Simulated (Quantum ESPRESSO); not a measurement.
## Gd L₃ ELNES/XANES of Gd (Fm-3m) from DFT

Aim: the near-edge shape at the Gd L₃ edge of Gd (Fm-3m), and what the core hole does to it.

Program: Quantum ESPRESSO 7.5. Level of theory: X-ray absorption near-edge structure, plane-wave PAW PBEsol, one-electron final states by a Lanczos continued fraction, without spin-orbit coupling. Results are calculated unless marked as measured.

Most raw output is cut from this account.

This is not the structure that Gd takes at ambient pressure and room temperature (hexagonal, No. 194); it is a model or a phase of other conditions.

## 1. Starting point

It takes space group Fm-3m (No. 225, cubic). Conventional cell: a = 5.172 Å, b = 5.172 Å, c = 5.172 Å, α = 90.00°, β = 90.00°, γ = 90.00°. Nearest to Gd lie 12 Gd at 3.66 Å.

## 2. The field without a hole

The ground state comes first: it tells whether the system has a gap, which decides how the excited electron is treated.

The PAW data sets are made with ld1.x, with reconstruction data.

Contents of scf.in:

```
&control
   calculation='scf', prefix='x', pseudo_dir='../pp', outdir='tmp', tprnfor=.true.
/
&system
   ibrav=0, nat=1, ntyp=1, nbnd=10
   ecutwfc=40, ecutrho=260
   occupations='smearing', smearing='mv', degauss=0.015
/
&electrons
   conv_thr=1.0e-08, electron_maxstep=120
   mixing_beta=0.5
/
ATOMIC_SPECIES
Gd3 1.0 Gd.pbesol-spdn-kjpaw.UPF
CELL_PARAMETERS angstrom
  0.00000000 2.58581909 2.58581909
  2.58581909 0.00000000 2.58581909
  2.58581909 2.58581909 0.00000000
ATOMIC_POSITIONS crystal
Gd3  0.00000000 0.00000000 0.00000000
K_POINTS automatic
9 9 9 0 0 0
```

Run with:

```sh
OMP_NUM_THREADS=1 mpirun --oversubscribe --bind-to none -np 4 pw.x -nk 4 -in scf.in > scf.out
```

Wall time 2.8 s (4 MPI ranks of Arm Neoverse V1, shared host); peak memory 0.06 GiB; 11 s of CPU time.

Absorbing atoms carry a label of their own (element plus a letter or digit), as the spectrum program needs them as separate species.

The mesh shows no gap, so the system is treated as a metal and the core electron is put at the Fermi level (neutral cell).

## 3. Spectrum without a core hole, Gd atom 1

This cheap baseline ignores the attraction of the hole: it shows the absorber's empty states as they are in the ground state.

The absorber has 12 Gd at 3.66 Å (cuboctahedral, site symmetry m-3m).

Contents of xspectra.in:

```
&input_xspectra
   calculation='xanes_dipole', edge='L3'
   prefix='x', outdir='tmp', xiabs=1, xe0=9.6801
   xonly_plot=.false., x_save_file='xanes.sav'
   xniter=3000, xcheck_conv=20, xerror=0.005
   xcoordcrys=.false., xepsilon(1)=1, xepsilon(2)=0, xepsilon(3)=0
/
&plot
   xnepoint=501, xemin=-10, xemax=70, terminator=.true., cut_occ_states=.true.
   xgamma=0.4
/
&pseudos
   filecore='../Gd.wfc'
/
&cut_occ
   cut_desmooth=0.1, cut_stepl=0.05, cut_stepu=0.05, cut_ierror=1e-5
/
8 8 8 0 0 0
```

Run with:

```sh
OMP_NUM_THREADS=1 mpirun --oversubscribe --bind-to none -np 4 xspectra.x -nk 4 -in xspectra.in > xspectra.out
```

Elapsed: 71 s, on 4 MPI ranks; peak memory 0.1 GiB.

The core hole lives too briefly for so narrow a line (tabulated full width 4.0 eV). The run keeps xgamma small, and the tables are broadened afterwards: Lorentzian half width 2 eV (not a setting of the program: the run's 0.4 eV curve was folded afterwards with a further Lorentzian).

The Gd L₃ spectrum, Gd atom 1, no core hole (energy from the energy zero of the input (xe0, at the border of filled and empty states); intensity scaled to a mean of 1 over the first 20 eV; folded afterwards to Lorentzian half width 2 eV; the points at xe0, where the cut of filled states can leave a spike, are interpolated):

| E (eV) | intensity |
| --- | --- |
| -2.00 | 0.34 |
| -1.25 | 0.45 |
| -0.50 | 0.61 |
| 0.25 | 0.79 |
| 1.00 | 0.97 |
| 1.75 | 1.12 |
| 2.50 | 1.24 |
| 3.25 | 1.33 |
| 4.00 | 1.41 |
| 4.75 | 1.46 |
| 5.50 | 1.43 |
| 6.25 | 1.33 |
| 7.00 | 1.20 |
| 7.75 | 1.08 |
| 8.50 | 1.00 |
| 9.25 | 0.97 |
| 10.00 | 0.96 |
| 10.75 | 0.96 |
| 11.50 | 0.93 |
| 12.25 | 0.87 |
| 13.00 | 0.82 |
| 13.75 | 0.77 |
| 14.50 | 0.75 |
| 15.25 | 0.75 |
| 16.00 | 0.77 |
| 16.75 | 0.79 |
| 17.50 | 0.81 |
| 18.25 | 0.82 |
| 19.00 | 0.81 |
| 19.75 | 0.79 |
| 20.50 | 0.77 |
| 21.25 | 0.75 |
| 22.00 | 0.74 |
| 22.75 | 0.74 |
| 23.50 | 0.74 |
| 24.25 | 0.73 |
| 25.00 | 0.72 |
| 25.75 | 0.70 |
| 26.50 | 0.69 |
| 27.25 | 0.70 |
| 28.00 | 0.71 |
| 28.75 | 0.72 |
| 29.50 | 0.72 |
| 30.25 | 0.72 |
| 31.00 | 0.74 |
| 31.75 | 0.75 |

Main maxima below 30 eV (height): 4.9 eV (1.46) and 18.3 eV (0.82). At an L edge the dipole rule selects empty d (and weakly s) states on the absorber, and the strong line at the onset measures the empty part of its d band.

## 4. Reference energy of the supercell

The photon energy needs a difference of total energies, so the cell and mesh of the coming hole run are first run without a hole.

Contents of scf.in:

```
&control
   calculation='scf', prefix='x', pseudo_dir='../pp', outdir='tmp', tprnfor=.true.
/
&system
   ibrav=0, nat=6, ntyp=1, nbnd=40
   ecutwfc=40, ecutrho=260
   occupations='smearing', smearing='mv', degauss=0.015
/
&electrons
   conv_thr=6.0e-08, electron_maxstep=120
   mixing_beta=0.5
/
ATOMIC_SPECIES
Gd 1.0 Gd.pbesol-spdn-kjpaw.UPF
CELL_PARAMETERS angstrom
  2.58581909 5.17163817 2.58581909
  5.17163817 -2.58581909 -2.58581909
  -2.58581909 5.17163817 -2.58581909
ATOMIC_POSITIONS crystal
Gd   0.00000000 0.00000000 0.00000000
Gd   0.50000000 0.33333333 0.16666667
Gd   0.00000000 0.66666667 0.33333333
Gd   0.00000000 0.33333333 0.66666667
Gd   0.50000000 0.66666667 0.83333333
Gd   0.50000000 0.00000000 0.50000000
K_POINTS automatic
4 5 5 0 0 0
```

Run with:

```sh
OMP_NUM_THREADS=1 mpirun --oversubscribe --bind-to none -np 4 pw.x -nk 4 -in scf.in > scf.out
```

Elapsed: 60 s, on 4 MPI ranks; peak memory 0.21 GiB.

Reference energy: -1839619.188 eV with the cores included.

## 5. The atom with a core hole

The frozen core must hold the hole, so the absorber gets a data set of its own.

Contents of Gd.pbesol-spdn-kjpaw-2pch.ld1.in:

```
&input
   title='Gd', zed=64., rel=1, iswitch=3, dft='PBESOL',
   config='1s2 2s2 2p5 3s2 3p6 3d10 4s2 4p6 4d10 5s2 5p6 4f7.0 5d2 6s1.5 6p0.5'
/
&inputp
   file_pseudopw='Gd.pbesol-spdn-kjpaw-2pch.UPF', author='',
   lpaw=.true.,
   pseudotype=3,
   lloc=-1,
   rcloc=2.0,
   which_augfun='PSQ',
   rmatch_augfun_nc=.true.,
   nlcc=.true.,
   new_core_ps=.true.,
   rcore=1.1,
   tm=.true.,
   zval=12,
   lgipaw_reconstruction=.true., use_paw_as_gipaw=.true.
/
6
5S  1  0  2.00  0.00  1.30  1.70  0.0
6S  2  0  1.50  0.00  1.30  1.70  0.0
5P  2  1  6.00  0.00  1.30  1.80  0.0
6P  3  1  0.50  0.00  1.30  1.80  0.0
5D  3  2  2.00  0.00  1.30  2.00  0.0
5D  3  2  0.00  2.00  1.30  2.00  0.0
```

Run with:

```sh
ld1.x < Gd.pbesol-spdn-kjpaw-2pch.ld1.in > Gd.pbesol-spdn-kjpaw-2pch.ld1.out
```

The job ended after 1 s (1 MPI rank; peak memory 0.13 GiB).

## 6. Supercell with XCH, Gd atom 1

The holes are 6.3 Å apart. The excited electron is kept in the cell, where it fills the lowest empty states and screens the hole.

scf.in: that of step 4 with these lines changed.

```diff
@@ -4,3 +4,3 @@
 &system
-   ibrav=0, nat=6, ntyp=1, nbnd=40
+   ibrav=0, nat=6, ntyp=2, nbnd=42
    ecutwfc=40, ecutrho=260
@@ -13,2 +13,3 @@
 ATOMIC_SPECIES
+Gd0 1.0 Gd.pbesol-spdn-kjpaw-2pch.UPF
 Gd 1.0 Gd.pbesol-spdn-kjpaw.UPF
@@ -19,3 +20,3 @@
 ATOMIC_POSITIONS crystal
-Gd   0.00000000 0.00000000 0.00000000
+Gd0  0.00000000 0.00000000 0.00000000
 Gd   0.50000000 0.33333333 0.16666667
```

Run with:

```sh
OMP_NUM_THREADS=1 mpirun --oversubscribe --bind-to none -np 4 pw.x -nk 4 -in scf.in > scf.out
```

Wall time 74 s (4 MPI ranks); peak memory 0.22 GiB.

Energy with the hole: -1832183.930 eV, cores included.

## 7. Spectrum with XCH, Gd atom 1

The Lanczos recursion gives the spectrum without computing empty bands; each polarisation needs a run of its own on the full k mesh. xe0 is set between filled and empty states, and states below it are cut, here at the Fermi level, which holds the excited electron. The file of filecore holds the core orbital, taken from the hole-free data set.

xspectra.in: that of step 3 with these lines changed.

```diff
@@ -2,3 +2,3 @@
    calculation='xanes_dipole', edge='L3'
-   prefix='x', outdir='tmp', xiabs=1, xe0=9.6801
+   prefix='x', outdir='tmp', xiabs=1, xe0=9.6924
    xonly_plot=.false., x_save_file='xanes.sav'
@@ -17,2 +17,2 @@
 /
-8 8 8 0 0 0
+4 5 5 0 0 0
```

xspectra_1.in, as its differences from xspectra.in of step 7:

```diff
@@ -5,3 +5,3 @@
    xniter=3000, xcheck_conv=20, xerror=0.005
-   xcoordcrys=.false., xepsilon(1)=1, xepsilon(2)=0, xepsilon(3)=0
+   xcoordcrys=.false., xepsilon(1)=0, xepsilon(2)=1, xepsilon(3)=0
 /
```

Run with:

```sh
OMP_NUM_THREADS=1 mpirun --oversubscribe --bind-to none -np 4 xspectra.x -nk 4 -in xspectra.in > xspectra.out
```

Wall time 9.1 min (4 MPI ranks); peak memory 0.15 GiB.

The Gd L₃ spectrum, Gd atom 1, excited-electron core hole (neutral cell) (energy from the energy zero of the input (xe0, at the border of filled and empty states); intensity scaled to a mean of 1 over the first 20 eV; folded afterwards to Lorentzian half width 2 eV; the points at xe0, where the cut of filled states can leave a spike, are interpolated):

| E (eV) | intensity |
| --- | --- |
| -2.0 | 0.45 |
| -1.5 | 0.55 |
| -1.0 | 0.68 |
| -0.5 | 0.83 |
| 0.0 | 1.00 |
| 0.5 | 1.17 |
| 1.0 | 1.31 |
| 1.5 | 1.41 |
| 2.0 | 1.48 |
| 2.5 | 1.52 |
| 3.0 | 1.53 |
| 3.5 | 1.53 |
| 4.0 | 1.52 |
| 4.5 | 1.49 |
| 5.0 | 1.43 |
| 5.5 | 1.34 |
| 6.0 | 1.24 |
| 6.5 | 1.13 |
| 7.0 | 1.05 |
| 7.5 | 0.98 |
| 8.0 | 0.93 |
| 8.5 | 0.90 |
| 9.0 | 0.88 |
| 9.5 | 0.88 |
| 10.0 | 0.88 |
| 10.5 | 0.88 |
| 11.0 | 0.86 |
| 11.5 | 0.84 |
| 12.0 | 0.80 |
| 12.5 | 0.77 |
| 13.0 | 0.74 |
| 13.5 | 0.72 |
| 14.0 | 0.70 |
| 14.5 | 0.70 |
| 15.0 | 0.70 |
| 15.5 | 0.72 |
| 16.0 | 0.73 |
| 16.5 | 0.75 |
| 17.0 | 0.77 |
| 17.5 | 0.78 |
| 18.0 | 0.78 |
| 18.5 | 0.78 |
| 19.0 | 0.77 |
| 19.5 | 0.75 |
| 20.0 | 0.74 |
| 20.5 | 0.73 |
| 21.0 | 0.72 |
| 21.5 | 0.71 |
| 22.0 | 0.71 |
| 22.5 | 0.71 |
| 23.0 | 0.71 |
| 23.5 | 0.71 |
| 24.0 | 0.70 |
| 24.5 | 0.69 |
| 25.0 | 0.68 |
| 25.5 | 0.67 |
| 26.0 | 0.67 |
| 26.5 | 0.67 |
| 27.0 | 0.67 |
| 27.5 | 0.68 |
| 28.0 | 0.69 |
| 28.5 | 0.70 |
| 29.0 | 0.70 |
| 29.5 | 0.70 |
| 30.0 | 0.71 |
| 30.5 | 0.71 |
| 31.0 | 0.71 |
| 31.5 | 0.71 |
| 32.0 | 0.70 |

Main maxima below 30 eV (height): 3.1 eV (1.53) and 18.0 eV (0.78). 

## 8. Supercell with FCH, Gd atom 1

The holes are 6.3 Å apart. The excited electron is left out and a uniform background balances the charge.

Changed against the first core-hole run: core hole to FCH.

scf.in: that of step 6 with these lines changed.

```diff
@@ -4,5 +4,6 @@
 &system
-   ibrav=0, nat=6, ntyp=2, nbnd=42
+   ibrav=0, nat=6, ntyp=2, nbnd=40
    ecutwfc=40, ecutrho=260
    occupations='smearing', smearing='mv', degauss=0.015
+   tot_charge=1
 /
```

Run with:

```sh
OMP_NUM_THREADS=1 mpirun --oversubscribe --bind-to none -np 4 pw.x -nk 4 -in scf.in > scf.out
```

Wall time 88 s (4 MPI ranks); peak memory 0.22 GiB; 5.8 min of CPU time.

Energy with the hole: -1832193.601 eV, cores included.

## 9. Spectrum with FCH, Gd atom 1

Changed against the first core-hole run: core hole to FCH.

xspectra.in: that of step 7 with these lines changed.

```diff
@@ -2,3 +2,3 @@
    calculation='xanes_dipole', edge='L3'
-   prefix='x', outdir='tmp', xiabs=1, xe0=9.6924
+   prefix='x', outdir='tmp', xiabs=1, xe0=9.6485
    xonly_plot=.false., x_save_file='xanes.sav'
```

Run with:

```sh
OMP_NUM_THREADS=1 mpirun --oversubscribe --bind-to none -np 4 xspectra.x -nk 4 -in xspectra.in > xspectra.out
```

Elapsed: 9 min, on 4 MPI ranks; peak memory 0.15 GiB.

| E (eV) | first run | this run |
| --- | --- | --- |
| -2.0 | 0.45 | 0.45 |
| -1.0 | 0.68 | 0.68 |
| 0.0 | 1.00 | 1.00 |
| 1.0 | 1.31 | 1.31 |
| 2.0 | 1.48 | 1.49 |
| 3.0 | 1.53 | 1.54 |
| 4.0 | 1.52 | 1.52 |
| 5.0 | 1.43 | 1.43 |
| 6.0 | 1.24 | 1.24 |
| 7.0 | 1.05 | 1.05 |
| 8.0 | 0.93 | 0.93 |
| 9.0 | 0.88 | 0.87 |
| 10.0 | 0.88 | 0.87 |
| 11.0 | 0.86 | 0.86 |
| 12.0 | 0.80 | 0.80 |
| 13.0 | 0.74 | 0.74 |
| 14.0 | 0.70 | 0.70 |
| 15.0 | 0.70 | 0.70 |
| 16.0 | 0.73 | 0.73 |
| 17.0 | 0.77 | 0.76 |
| 18.0 | 0.78 | 0.78 |
| 19.0 | 0.77 | 0.76 |
| 20.0 | 0.74 | 0.74 |
| 21.0 | 0.72 | 0.72 |
| 22.0 | 0.71 | 0.71 |
| 23.0 | 0.71 | 0.70 |
| 24.0 | 0.70 | 0.70 |
| 25.0 | 0.68 | 0.68 |
| 26.0 | 0.67 | 0.66 |
| 27.0 | 0.67 | 0.67 |
| 28.0 | 0.69 | 0.68 |
| 29.0 | 0.70 | 0.70 |
| 30.0 | 0.71 | 0.70 |
| 31.0 | 0.71 | 0.70 |
| 32.0 | 0.70 | 0.70 |

Against the first run the r.m.s. difference is 1 %. The highest intensity below 24 eV stays at 3.1 eV.

The photon energy of the zero moves by -0.02 eV.

## 10. Reference energy of the cell

The cell and mesh change for the next run, so it gets a reference energy of its own.

Contents of scf.in:

```
&control
   calculation='scf', prefix='x', pseudo_dir='../pp', outdir='tmp', tprnfor=.true.
/
&system
   ibrav=0, nat=1, ntyp=1, nbnd=10
   ecutwfc=40, ecutrho=260
   occupations='smearing', smearing='mv', degauss=0.015
/
&electrons
   conv_thr=1.0e-08, electron_maxstep=120
   mixing_beta=0.5
/
ATOMIC_SPECIES
Gd 1.0 Gd.pbesol-spdn-kjpaw.UPF
CELL_PARAMETERS angstrom
  0.00000000 2.58581909 2.58581909
  2.58581909 0.00000000 2.58581909
  2.58581909 2.58581909 0.00000000
ATOMIC_POSITIONS crystal
Gd   0.00000000 0.00000000 0.00000000
K_POINTS automatic
8 8 8 0 0 0
```

Run with:

```sh
OMP_NUM_THREADS=1 mpirun --oversubscribe --bind-to none -np 4 pw.x -nk 4 -in scf.in > scf.out
```

Run time: 2.7 s. Hardware: 4 MPI ranks; peak memory 0.06 GiB; 11 s of CPU time.

## 11. Cell with XCH, Gd atom 1

A smaller cell brings the holes closer; here they are 3.7 Å apart.

Changed against the first core-hole run: supercell atoms from 6 to 1.

scf.in: that of step 10 with these lines changed.

```diff
@@ -13,3 +13,3 @@
 ATOMIC_SPECIES
-Gd 1.0 Gd.pbesol-spdn-kjpaw.UPF
+Gd0 1.0 Gd.pbesol-spdn-kjpaw-2pch.UPF
 CELL_PARAMETERS angstrom
@@ -19,3 +19,3 @@
 ATOMIC_POSITIONS crystal
-Gd   0.00000000 0.00000000 0.00000000
+Gd0  0.00000000 0.00000000 0.00000000
 K_POINTS automatic
```

Run time: 3.1 s. Hardware: 4 MPI ranks; peak memory 0.06 GiB; 12 s of CPU time.

## 12. Spectrum with XCH, Gd atom 1

Changed against the first core-hole run: supercell atoms from 6 to 1.

xspectra.in: that of step 9 with these lines changed.

```diff
@@ -2,3 +2,3 @@
    calculation='xanes_dipole', edge='L3'
-   prefix='x', outdir='tmp', xiabs=1, xe0=9.6485
+   prefix='x', outdir='tmp', xiabs=1, xe0=9.9062
    xonly_plot=.false., x_save_file='xanes.sav'
@@ -17,2 +17,2 @@
 /
-4 5 5 0 0 0
+8 8 8 0 0 0
```

Run with:

```sh
OMP_NUM_THREADS=1 mpirun --oversubscribe --bind-to none -np 4 xspectra.x -nk 4 -in xspectra.in > xspectra.out
```

Run time: 71 s. Hardware: 4 MPI ranks; peak memory 0.1 GiB; 4.7 min of CPU time.

These settings depart from the first run's and aren't meant as converged.

Against the first run the r.m.s. difference is 6 %. The highest intensity below 24 eV goes from 3.1 eV (1.53) to 3.1 eV (1.70).

| E (eV) | first run | this run |
| --- | --- | --- |
| -2.0 | 0.45 | 0.47 |
| -0.5 | 0.83 | 0.86 |
| 1.0 | 1.31 | 1.37 |
| 2.5 | 1.52 | 1.67 |
| 4.0 | 1.52 | 1.60 |
| 5.5 | 1.34 | 1.23 |
| 7.0 | 1.05 | 0.97 |
| 8.5 | 0.90 | 0.88 |
| 10.0 | 0.88 | 0.88 |
| 11.5 | 0.84 | 0.79 |
| 13.0 | 0.74 | 0.71 |
| 14.5 | 0.70 | 0.69 |
| 16.0 | 0.73 | 0.74 |
| 17.5 | 0.78 | 0.78 |
| 19.0 | 0.77 | 0.75 |
| 20.5 | 0.73 | 0.70 |
| 22.0 | 0.71 | 0.70 |
| 23.5 | 0.71 | 0.69 |
| 25.0 | 0.68 | 0.65 |
| 26.5 | 0.67 | 0.65 |
| 28.0 | 0.69 | 0.68 |
| 29.5 | 0.70 | 0.69 |
| 31.0 | 0.71 | 0.71 |

## 13. With and without the hole

Both curves are counted from their own zero, so only the shift of weight within the empty states shows.

| E (eV) | no hole | XCH |
| --- | --- | --- |
| -2.0 | 0.34 | 0.45 |
| -1.0 | 0.50 | 0.68 |
| 0.0 | 0.73 | 1.00 |
| 1.0 | 0.97 | 1.31 |
| 2.0 | 1.16 | 1.48 |
| 3.0 | 1.30 | 1.53 |
| 4.0 | 1.41 | 1.52 |
| 5.0 | 1.46 | 1.43 |
| 6.0 | 1.37 | 1.24 |
| 7.0 | 1.20 | 1.05 |
| 8.0 | 1.05 | 0.93 |
| 9.0 | 0.97 | 0.88 |
| 10.0 | 0.96 | 0.88 |
| 11.0 | 0.95 | 0.86 |
| 12.0 | 0.89 | 0.80 |
| 13.0 | 0.82 | 0.74 |
| 14.0 | 0.76 | 0.70 |
| 15.0 | 0.75 | 0.70 |
| 16.0 | 0.77 | 0.73 |
| 17.0 | 0.80 | 0.77 |
| 18.0 | 0.82 | 0.78 |
| 19.0 | 0.81 | 0.77 |
| 20.0 | 0.79 | 0.74 |
| 21.0 | 0.76 | 0.72 |
| 22.0 | 0.74 | 0.71 |
| 23.0 | 0.74 | 0.71 |
| 24.0 | 0.73 | 0.70 |
| 25.0 | 0.72 | 0.68 |
| 26.0 | 0.70 | 0.67 |
| 27.0 | 0.69 | 0.67 |
| 28.0 | 0.71 | 0.69 |
| 29.0 | 0.72 | 0.70 |
| 30.0 | 0.72 | 0.71 |
| 31.0 | 0.74 | 0.71 |
| 32.0 | 0.75 | 0.70 |

With each curve scaled to its own mean, the area from −2 to 6 eV with the hole is 9.8 against 8.4, and the centre of weight from −1 to 20 eV moves by -0.6 eV: the hole pulls the absorber's empty states down.

## 14. Runs not followed above

These runs aren't followed: redraws of a spectrum that repeat one shown, runs with a planted fault or a state judged unsound, or a program's part that gave no sound spectrum.

| program | step | status | elapsed |
| --- | --- | --- | --- |
| Quantum ESPRESSO | no core hole, redrawn | converged | 20 s |
| Quantum ESPRESSO | spectrum with XCH, redrawn | converged | 12 s |

## 15. What came out

- absorber and edge: Gd L₃, atom 1 of the ground-state input (counted from 1)
- surroundings: 12 Gd at 3.66 Å (cuboctahedral, site symmetry m-3m)
- highest intensity below 24 eV: 3.1 eV above the zero, height 1.53

**Reading.** The Gd L₃ edge of atom 1, with 12 Gd at 3.66 Å (cuboctahedral, site symmetry m-3m), has its highest intensity of the first 24 eV at 3.1 eV above the zero, 1.5 times the mean level of the first 20 eV (Lorentzian half width 2 eV (not a setting of the program: the run's 0.4 eV curve was folded afterwards with a further Lorentzian)). With each curve scaled to its own mean, the area from −2 to 6 eV with the hole is 9.8 against 8.4, and the centre of weight from −1 to 20 eV moves by -0.6 eV: the hole pulls the absorber's empty states down. Changing the core hole to FCH alters the shape by 1 % r.m.s., so the result is insensitive to this choice. A cell with holes 3.7 Å apart changes the curve by 6 % r.m.s. (5 % after the best shift). Only the L₃ part is meant: spin–orbit coupling of the core level isn't computed and the L₂ copy isn't added. The run has no spin polarisation, although Gd can carry a moment. Lanthanide 4f electrons are frozen in the core. The holes are only 6.3 Å apart, so the shape is probably not converged with cell size; no larger cell was run here. The structure is a computed Materials Project entry and may be a hypothetical form.

[Logs are printed without paths, hosts, clocks, repeated set-up lines and the standing remarks that a program may print on its own settings, such as how far it seeks lower states.]

[Hosts, paths, dates, database ids (printed as entryN), source tags and the programs' standing remarks are cut or masked in the printed files.]

[Lists of maxima count a maximum above −3 eV only where it reaches 4 % of the highest in the window and stands out from its surroundings by 2 % of it (1.5 % where it reaches 55 %); shoulders and weaker maxima are passed over, and of the rest the first, up to two pre-edge ones and the few strongest are named.]
